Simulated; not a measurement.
# Antifluorite-type Li2O, size series (324 atoms): geometry optimisation

Wanted: the relaxed structure of antifluorite-type Li2O, size series (324 atoms) and its electronic structure.

Main program and level: unnamed code; Kohn-Sham DFT, LDA, PAW (set soft_2), plane waves.

Report form: the programs' logs are mostly left out.

## Step 1: The structure

The cell holds 324 atoms: 108 O and 216 Li. Cell: a = 13.830 Å, b = 13.830 Å, c = 13.830 Å, α = 90.0°, β = 90.0°, γ = 90.0°. It derives from Li2O (fluorite-type), repeated 3×3×3. Antifluorite-type Li2O (a = 4.61 Å), 3 x 3 x 3 conventional cells; every coordinate displaced by a Gaussian of 0.03 Å.

Before any run, some limits are plain. Sampling is at Γ alone, for a cell whose shortest periodic width is 14 Å.

## Step 2: Single point at the start

A single point comes first, to see the forces before anything moves.

File input.yaml:

```yaml
crystal:
  lattice:
    - [13.83, 0.0, 0.0]
    - [0.0, 13.83, 0.0]
    - [0.0, 0.0, 13.83]
  atoms:
    - { symbol: O, position: [0.99782, 0.00239, 0.00189] }
    - { symbol: Li, position: [0.08221, 0.08501, 0.08694] }
    - { symbol: Li, position: [0.25275, 0.25072, 0.24948] }
    - { symbol: O, position: [0.00139, 0.16356, 0.16629] }
    - { symbol: Li, position: [0.08243, 0.24765, 0.25146] }
    - { symbol: Li, position: [0.24804, 0.07901, 0.08173] }
    - { symbol: O, position: [0.16833, 0.00124, 0.16407] }
    - { symbol: Li, position: [0.24403, 0.07649, 0.25148] }
    - { symbol: Li, position: [0.08022, 0.24819, 0.0786] }
    - { symbol: O, position: [0.16911, 0.16609, 0.99962] }
    - { symbol: Li, position: [0.25134, 0.25029, 0.0818] }
    - { symbol: Li, position: [0.08345, 0.08333, 0.24519] }
    - { symbol: O, position: [0.00487, 0.001, 0.33581] }
    - { symbol: Li, position: [0.08567, 0.08447, 0.41609] }
    - { symbol: Li, position: [0.25166, 0.24837, 0.58056] }
    - { symbol: O, position: [0.99504, 0.16499, 0.49871] }
    - { symbol: Li, position: [0.08259, 0.25253, 0.58752] }
    - { symbol: Li, position: [0.25312, 0.08573, 0.41897] }
    - { symbol: O, position: [0.16583, 0.0035, 0.4992] }
    - { symbol: Li, position: [0.24551, 0.08264, 0.58197] }
    - { symbol: Li, position: [0.08605, 0.24986, 0.41711] }
    - { symbol: O, position: [0.16801, 0.16448, 0.33372] }
    - { symbol: Li, position: [0.24905, 0.2481, 0.41793] }
    - { symbol: Li, position: [0.08497, 0.08193, 0.58657] }
    - { symbol: O, position: [0.00128, 0.00094, 0.66215] }
    - { symbol: Li, position: [0.08381, 0.08244, 0.74604] }
    - { symbol: Li, position: [0.25025, 0.24881, 0.91538] }
    - { symbol: O, position: [0.99995, 0.16859, 0.83261] }
    - { symbol: Li, position: [0.08229, 0.24993, 0.91944] }
    - { symbol: Li, position: [0.24944, 0.08756, 0.74902] }
    - { symbol: O, position: [0.17023, 0.99835, 0.83097] }
    - { symbol: Li, position: [0.24607, 0.08193, 0.91596] }
    [... 286 atom lines left out ...]
    - { symbol: O, position: [0.83454, 0.66682, 0.83212] }
    - { symbol: Li, position: [0.91851, 0.75079, 0.91549] }
    - { symbol: Li, position: [0.74649, 0.9173, 0.75227] }
    - { symbol: O, position: [0.83243, 0.83439, 0.66754] }
    - { symbol: Li, position: [0.92039, 0.91659, 0.75272] }
    - { symbol: Li, position: [0.75334, 0.75, 0.91626] }
kpoints:
  mp_grid: { grid: [1, 1, 1] }
hamiltonian:
  xc: lda
scf:
  occupations: { method: gaussian, width: 0.025 }
output:
  forces: true
  stress: true
  populations: intrinsic
  dos:
    method: { smearing: { sigma: 0.15 } }
    de: 0.1
    projected: { site_lists: { Li: [Li], O: [O] } }
  eigenvalues: true
```

Started as:

```console
$ dft run input.yaml --threads 4 --pin off --max-ram 8192MiB --backend cpu --events-out ev --progress --plain --runs-dir out
```

Elapsed: 3.5 min, on 4 threads of Arm Neoverse V1, shared host; peak memory 4.7 GiB.

The program notes that it cut back its work space to fit the memory limit.

The run gave:

- free energy: -103880.7379 eV
- free energy per atom: -320.6196 eV/atom
- SCF cycles: 9
- pressure: -5.89 GPa
- r.m.s. force component: 0.224 eV/Å
- longest force: 1.049 eV/Å
- Fermi energy: 5.004 eV
- gap (highest filled to lowest empty level): 4.716 eV

The r.m.s. force component of 0.22 eV/Å and the pressure of -5.9 GPa set the starting point.

Length of the force by element:

```
element  coordination  atoms  mean length of the force (eV/Å)  spread   least   most
     Li           all    216                            0.322   0.141  0.0451  0.708
      O           all    108                            0.409   0.192   0.101   1.05
```

## Step 3: Relaxation

The atoms are relaxed in the fixed cell, aiming at the force tolerance of the input.

input.yaml, the sections that differ from step 2:

```yaml
output:
  forces: true
relax:
  f_tol: 0.05
  max_steps: 72
# crystal, kpoints, hamiltonian, scf: as in step 2
```

The job ended after 5.1 min (4 threads; peak memory 4.8 GiB).

Relaxation path:

```
step  energy less that of the first step (eV)  largest force component (eV/Å)
   1                                   0.0000                          0.9242
   2                                  -1.6991                          0.4755
   3                                  -2.7268                          0.0074
   4                                  -2.7268                          0.0073
```

The atoms that moved most (Å):

```
 atom      dx      dy      dz  length
Li269  -0.127   0.024   0.001   0.129
  Li8   0.080   0.089  -0.019   0.121
Li239   0.059   0.057   0.054   0.098
Li279   0.007   0.095  -0.020   0.097
Li212   0.053  -0.053   0.061   0.097
 O100   0.016   0.091  -0.020   0.095
Li254  -0.032   0.076   0.032   0.088
Li155  -0.043  -0.057   0.051   0.088
```

The relaxation changed the energy by -8.42 meV/atom, and atoms moved by 0.05 Å r.m.s., 0.13 Å at most.

## Step 4: Local order after relaxation

Bonds before and after, by the cutoffs listed below:

```
pair  bonds before  bonds after  mean before (Å)  mean after (Å)  spread before (Å)  spread after (Å)
Li-O           864          864            1.997           1.996              0.041             0.001
```

Density 2.03 g/cm³, 8.164 Å³ an atom.

Pair distribution functions g(r), in bins of 0.1 Å:

```
r (Å)  total  Li-Li   Li-O    O-O
 1.85   0.00   0.00   0.00   0.00
 1.95   8.85   0.00  19.90   0.00
 2.05   0.03   0.00   0.07   0.00
 2.15   0.00   0.00   0.00   0.00
 2.25   0.00   0.00   0.00   0.00
 2.35   4.81  10.80   0.00   0.00
 2.45   0.00   0.00   0.00   0.00
 2.55   0.00   0.00   0.00   0.00
 2.65   0.00   0.00   0.00   0.00
 2.75   0.00   0.00   0.00   0.00
 2.85   0.00   0.00   0.00   0.00
 2.95   0.00   0.00   0.00   0.00
 3.05   0.00   0.00   0.00   0.00
 3.15   0.00   0.00   0.00   0.00
 3.25   7.27  10.90   0.00  21.80
 3.35   0.00   0.00   0.00   0.00
 3.45   0.00   0.00   0.00   0.00
 3.55   0.00   0.00   0.00   0.00
 3.65   0.00   0.00   0.00   0.00
 3.75   0.00   0.00   0.00   0.00
 3.85   7.10   0.00  16.00   0.00
 3.95   2.19   4.93   0.00   0.00
 4.05   0.00   0.00   0.00   0.00
 4.15   0.00   0.00   0.00   0.00
 4.25   0.00   0.00   0.00   0.00
 4.35   0.00   0.00   0.00   0.00
 4.45   0.00   0.00   0.00   0.00
 4.55   0.00   0.00   0.00   0.00
 4.65   1.82   2.73   0.00   5.47
 4.75   0.00   0.00   0.00   0.00
 4.85   0.00   0.00   0.00   0.00
 4.95   0.00   0.00   0.00   0.00
 5.05   4.12   0.00   9.26   0.00
 5.15   3.88   8.74   0.00   0.00
 5.25   0.00   0.00   0.00   0.00
 5.35   0.00   0.00   0.00   0.00
 5.45   0.00   0.00   0.00   0.00
 5.55   0.00   0.00   0.00   0.00
 5.65   4.93   7.39   0.00  14.80
 5.75   0.00   0.00   0.00   0.00
 5.85   0.00   0.00   0.00   0.00
 5.95   3.88   0.00   8.74   0.00
 6.05   0.00   0.00   0.00   0.00
 6.15   0.00   0.00   0.00   0.00
```

Bonds by pair of elements; cutoffs follow the first minimum of g(r), held within bounds set by covalent radii, and pairs that aren't listed don't count as bonded:

```
pair A-B  cutoff (Å)  bonds  mean length (Å)  spread (Å)  shortest (Å)  B about A  A about B
    Li-O        2.38    864             2.00       0.001          1.99          4          8
```

How many atoms have how many bonded neighbours:

```
element  mean    4    8
     Li     4  216    0
      O     8    0  108
```

Bond angles (no mean is given where the spread exceeds 20°):

```
  angle  count  mean (°)  spread (°)
Li-O-Li   3024         -           -
 O-Li-O   1296       110         0.1
```

For some of the pairs, g(r) has its first main peak near 2.33 Å (Li-Li), 1.98 Å (Li-O) and 3.27 Å (O-O). By these cutoffs all Li atoms have 4 and all O atoms have 8 bonded neighbours.

## Step 5: Single point at the relaxed geometry

The electronic structure is read at the final geometry, in a run of its own.

File input.yaml:

```yaml
crystal:
  lattice:
    - [13.83, 0.0, 0.0]
    - [0.0, 13.83, 0.0]
    - [0.0, 0.0, 13.83]
  atoms:
    - { symbol: O, position: [4.0e-05, 0.99977, 0.99999] }
    - { symbol: Li, position: [0.08342, 0.08312, 0.0833] }
    - { symbol: Li, position: [0.25017, 0.24967, 0.24981] }
    - { symbol: O, position: [3.0e-05, 0.16643, 0.16655] }
    - { symbol: Li, position: [0.08347, 0.24975, 0.24998] }
    - { symbol: Li, position: [0.25007, 0.08309, 0.08338] }
    - { symbol: O, position: [0.16669, 0.99976, 0.16661] }
    - { symbol: Li, position: [0.24978, 0.08292, 0.25008] }
    - { symbol: Li, position: [0.08323, 0.24976, 0.08326] }
    - { symbol: O, position: [0.16669, 0.16645, 0.99993] }
    - { symbol: Li, position: [0.24991, 0.24979, 0.08314] }
    - { symbol: Li, position: [0.0832, 0.08309, 0.24991] }
    - { symbol: O, position: [0.0, 0.99972, 0.33327] }
    - { symbol: Li, position: [0.08341, 0.08304, 0.41659] }
    - { symbol: Li, position: [0.25005, 0.24945, 0.58315] }
    - { symbol: O, position: [0.99993, 0.16635, 0.49989] }
    - { symbol: Li, position: [0.08335, 0.24984, 0.58338] }
    - { symbol: Li, position: [0.25015, 0.08332, 0.41672] }
    - { symbol: O, position: [0.16663, 0.99976, 0.49997] }
    - { symbol: Li, position: [0.24994, 0.08279, 0.58336] }
    - { symbol: Li, position: [0.0831, 0.24971, 0.41665] }
    - { symbol: O, position: [0.16666, 0.1664, 0.33327] }
    - { symbol: Li, position: [0.24972, 0.24991, 0.41649] }
    - { symbol: Li, position: [0.08332, 0.08321, 0.58326] }
    - { symbol: O, position: [0.99994, 0.99974, 0.66662] }
    - { symbol: Li, position: [0.08323, 0.08295, 0.74994] }
    - { symbol: Li, position: [0.25005, 0.24978, 0.91644] }
    - { symbol: O, position: [0.99995, 0.16642, 0.83322] }
    - { symbol: Li, position: [0.08337, 0.24982, 0.91667] }
    - { symbol: Li, position: [0.2499, 0.08327, 0.75003] }
    - { symbol: O, position: [0.16669, 0.99976, 0.83328] }
    - { symbol: Li, position: [0.24998, 0.08311, 0.91668] }
    [... 286 atom lines left out ...]
    - { symbol: O, position: [0.83336, 0.66642, 0.83329] }
    - { symbol: Li, position: [0.91663, 0.74969, 0.91676] }
    - { symbol: Li, position: [0.74996, 0.91657, 0.74992] }
    - { symbol: O, position: [0.8333, 0.83311, 0.66667] }
    - { symbol: Li, position: [0.91671, 0.9164, 0.75013] }
    - { symbol: Li, position: [0.74995, 0.7498, 0.9166] }
kpoints:
  mp_grid: { grid: [1, 1, 1] }
hamiltonian:
  xc: lda
scf:
  occupations: { method: gaussian, width: 0.025 }
output:
  forces: true
  stress: true
  populations: intrinsic
  dos:
    method: { smearing: { sigma: 0.08 } }
    de: 0.1
    projected: { site_lists: { Li: [Li], O: [O] } }
  eigenvalues: true
  write_density: true
  write_potential: true
  volumetric_format: npy
```

Elapsed: 3.4 min, on 4 threads; peak memory 4.7 GiB.

Numbers from this run:

| Property | Result |
| --- | --- |
| free energy | -103883.4647 eV |
| free energy per atom | -320.6280 eV/atom |
| SCF cycles | 7 |
| pressure | -6.191 GPa |
| r.m.s. force component | 0.00223 eV/Å |
| longest force | 0.01059 eV/Å |
| Fermi energy | 5.006 eV |
| gap (highest filled to lowest empty level) | 4.823 eV |

Intrinsic-atomic-orbital charges by element:

```
element  coordination  atoms  mean charge (e)  spread  least   most
     Li           all    216            0.712       0  0.712  0.712
      O           all    108            -1.42       0  -1.42  -1.42
```

States in the cell by windows of 1 eV, zero at the Fermi level; the larger projections on atomic orbitals stand beside the total:

```
from (eV)  to (eV)  total    O p  Li s
      -14       -6    0.0    0.0   0.0
       -6       -5   14.8   11.7   2.9
       -5       -4  158.3  130.8  20.5
       -4       -3  384.3  355.4  18.3
       -3       -2   90.6   88.2   0.3
       -2        2    0.0    0.0   0.0
        2        3    8.0    0.0   1.3
        3        4   47.2    3.8  12.7
        4        5   97.9   12.2  38.6
```

The curve was stored every 0.10 eV, coarse against its broadening of 0.08 eV, so these counts are rough.

Between -26 and -14 eV lie 216 more states.

The stored curve holds about 864 of the 1296 electrons; the rest, give or take the few that broadening carries across the Fermi level, lie in deeper levels below its range.

The levels nearest the highest filled one (over half full), pooled over k-points and spins:

```
level less the highest filled one (eV)  occupation
                                -0.178           2
                                -0.178           2
                                -0.177           2
                                     0           2
                                     0           2
                                     0           2
                                  4.82           0
                                  4.82           0
                                  4.82           0
                                  5.29           0
                                  5.59           0
                                  5.59           0
```

Electrostatic potential energy in the ac plane at fractional y = 0.083, with atoms of Li within 0.2 Å of it. With pseudopotentials it is smooth inside the atoms' cores, unlike the true potential.

Values in eV, 13 rows by 16 columns, each cell a mean:
```
  3 -11   3  -2  -9   5  -8  -3   3 -11   3  -2  -9   5  -8  -3
  4  -7   4   1  -5   6  -4   0   4  -7   4   1  -5   6  -4   0
  4  -6   4   1  -4   6  -4   0   4  -6   4   1  -5   6  -4   0
  3 -12   3  -2  -9   5  -8  -3   3 -12   3  -2  -9   5  -8  -3
  5  -2   5   3  -1   6   0   2   5  -2   5   3  -1   6   0   2
  2 -16   2  -4 -12   4 -12  -5   2 -16   2  -4 -12   4 -12  -5
  6   1   6   5   2   6   2   4   6   1   6   4   2   7   2   4
  2 -18   1  -5 -15   4 -13  -7   2 -18   1  -5 -14   4 -14  -7
  6   2   6   5   3   7   3   5   6   2   6   5   3   7   3   5
  1 -18   1  -5 -15   4 -14  -7   1 -18   1  -5 -15   4 -14  -7
  6   1   6   5   2   7   3   4   6   1   6   5   2   7   2   4
  2 -16   2  -4 -13   4 -12  -6   2 -16   2  -4 -13   4 -12  -6
  6  -2   5   3  -1   6   0   2   5  -2   5   3  -1   6   0   2
```
Columns run along a (13.8 Å; values clipped at the 3rd and 97th percentile), rows up along c (13.8 Å). Atoms in or near the plane, at fractional coordinates: Li at (0.08, 0.08), Li at (0.25, 0.08), Li at (0.25, 0.25), Li at (0.08, 0.25), Li at (0.08, 0.42), Li at (0.25, 0.42), Li at (0.25, 0.58), Li at (0.08, 0.58), Li at (0.08, 0.75), Li at (0.25, 0.75), Li at (0.25, 0.92), Li at (0.08, 0.92), Li at (0.42, 0.08), Li at (0.58, 0.08) and more.

Valence density in the ac plane at fractional y = 0.083, with atoms of Li within 0.2 Å of it. It is the smooth field of the valence electrons, not physical close to the nuclei.

Values in e/Å³, 13 rows by 16 columns, each cell a mean:
```
0.2 1.8 0.2 0.5 1.6 0.1 1.3 0.7 0.2 1.8 0.2 0.5 1.6 0.1 1.3 0.7
0.2 1.1 0.2 0.3 0.9 0.2 0.8 0.5 0.2 1.1 0.2 0.3 0.9 0.2 0.8 0.5
0.2 1.0 0.2 0.3 0.9 0.2 0.7 0.5 0.2 1.0 0.2 0.3 0.9 0.2 0.7 0.4
0.2 1.9 0.2 0.5 1.6 0.1 1.3 0.8 0.2 1.9 0.2 0.5 1.6 0.1 1.4 0.8
0.2 0.5 0.2 0.2 0.5 0.2 0.4 0.3 0.2 0.5 0.2 0.2 0.5 0.2 0.4 0.3
0.2 2.4 0.2 0.6 2.0 0.1 1.7 0.9 0.2 2.4 0.2 0.6 2.0 0.1 1.7 0.9
0.2 0.2 0.2 0.2 0.2 0.2 0.2 0.2 0.2 0.2 0.2 0.2 0.2 0.2 0.2 0.2
0.2 2.7 0.2 0.7 2.3 0.1 1.9 1.1 0.2 2.7 0.2 0.7 2.3 0.1 1.9 1.0
0.2 0.1 0.2 0.1 0.1 0.2 0.1 0.1 0.2 0.1 0.2 0.1 0.1 0.2 0.1 0.1
0.2 2.7 0.1 0.7 2.3 0.1 1.9 1.0 0.2 2.7 0.1 0.7 2.3 0.1 1.9 1.0
0.2 0.2 0.2 0.2 0.2 0.2 0.2 0.2 0.2 0.2 0.2 0.2 0.2 0.2 0.2 0.2
0.2 2.5 0.2 0.6 2.1 0.1 1.7 1.0 0.2 2.5 0.2 0.6 2.1 0.1 1.7 1.0
0.2 0.4 0.2 0.2 0.4 0.2 0.3 0.2 0.2 0.4 0.2 0.2 0.4 0.2 0.3 0.2
```
Columns run along a (13.8 Å), rows up along c (13.8 Å). Atoms in or near the plane, at fractional coordinates: Li at (0.08, 0.08), Li at (0.25, 0.08), Li at (0.25, 0.25), Li at (0.08, 0.25), Li at (0.08, 0.42), Li at (0.25, 0.42), Li at (0.25, 0.58), Li at (0.08, 0.58), Li at (0.08, 0.75), Li at (0.25, 0.75), Li at (0.25, 0.92), Li at (0.08, 0.92), Li at (0.42, 0.08), Li at (0.58, 0.08) and more.

Mean intrinsic-atomic-orbital charges: Li +0.71, O -1.42 e.

The surroundings of O214, picked at random, nearest first, numbered as they follow in the input and with coordinates relative to it.

```
 atom      x      y      z  distance (Å)  bonds  intrinsic-atomic-orbital charge (e)
 O214   0.00   0.00   0.00          0.00      8                                -1.42
Li215   1.15   1.15   1.15          1.99      4                                 0.71
Li200   1.15  -1.15  -1.15          2.00      4                                 0.71
Li206  -1.15  -1.15   1.15          2.00      4                                 0.71
Li204  -1.15  -1.15  -1.15          2.00      4                                 0.71
Li213  -1.15   1.15   1.15          2.00      4                                 0.71
Li197  -1.15   1.15  -1.15          2.00      4                                 0.71
Li195   1.15   1.15  -1.15          2.00      4                                 0.71
Li210   1.15  -1.15   1.15          2.00      4                                 0.71
 O211   0.00  -2.30   2.30          3.26      8                                -1.42
```

The column of bonds counts only the pairs Li-O within 2.38 Å; other neighbours, such as metal atoms beside each other in a compound, aren't counted, and periodic images can show an atom twice.

## Step 6: Summary of results

| Item | Value |
| --- | --- |
| energy change in the relaxation | -8.416 meV/atom |
| r.m.s. displacement | 0.05 Å |
| largest displacement | 0.129 Å |
| free energy per atom | -320.6280 eV/atom |
| density | 2.026 g/cm³ |
| pressure | -6.191 GPa |
| r.m.s. force component | 0.00223 eV/Å |
| gap (highest filled to lowest empty level) | 4.823 eV |
| wall time of the 3 DFT runs | 12 min |

**Reading.** Relaxation lowers the energy by 8.42 meV/atom and moves atoms by 0.05 Å r.m.s.; the r.m.s. force component goes from 0.22 to 0.0022 eV/Å, the pressure goes from -5.9 to -6.2 GPa, and the gap from 4.72 to 4.82 eV. By the final cutoffs no bond was broken or made. The r.m.s. move is of the size of the random displacements put into the start (0.052 Å r.m.s. in three dimensions). From the first step to the last the energy fell by 2.727 eV, and the largest move was 0.13 Å (Li269). The Li-O bonds go from 1.997 Å (spread 0.041) to 1.996 Å (spread 0.001). By these cutoffs all Li atoms have 4 and all O atoms have 8 bonded neighbours. The highest filled and lowest empty levels differ by 4.82 eV at Γ alone; the mesh holds the band edges only if they fold onto it, so the gap at this level can be narrower or closed, while local or semilocal functionals tend to narrow gaps against experiment.

What to keep in mind: The pressure of -6.2 GPa shows the cell to be stretched for this functional.

[Logs are printed without paths, hosts, clocks, repeated set-up lines and the standing remarks that a program may print on its own settings, such as how far it seeks lower states.]

[Hosts, paths, dates, database ids (printed as entryN), source tags and the programs' standing remarks are cut or masked in the printed files.]
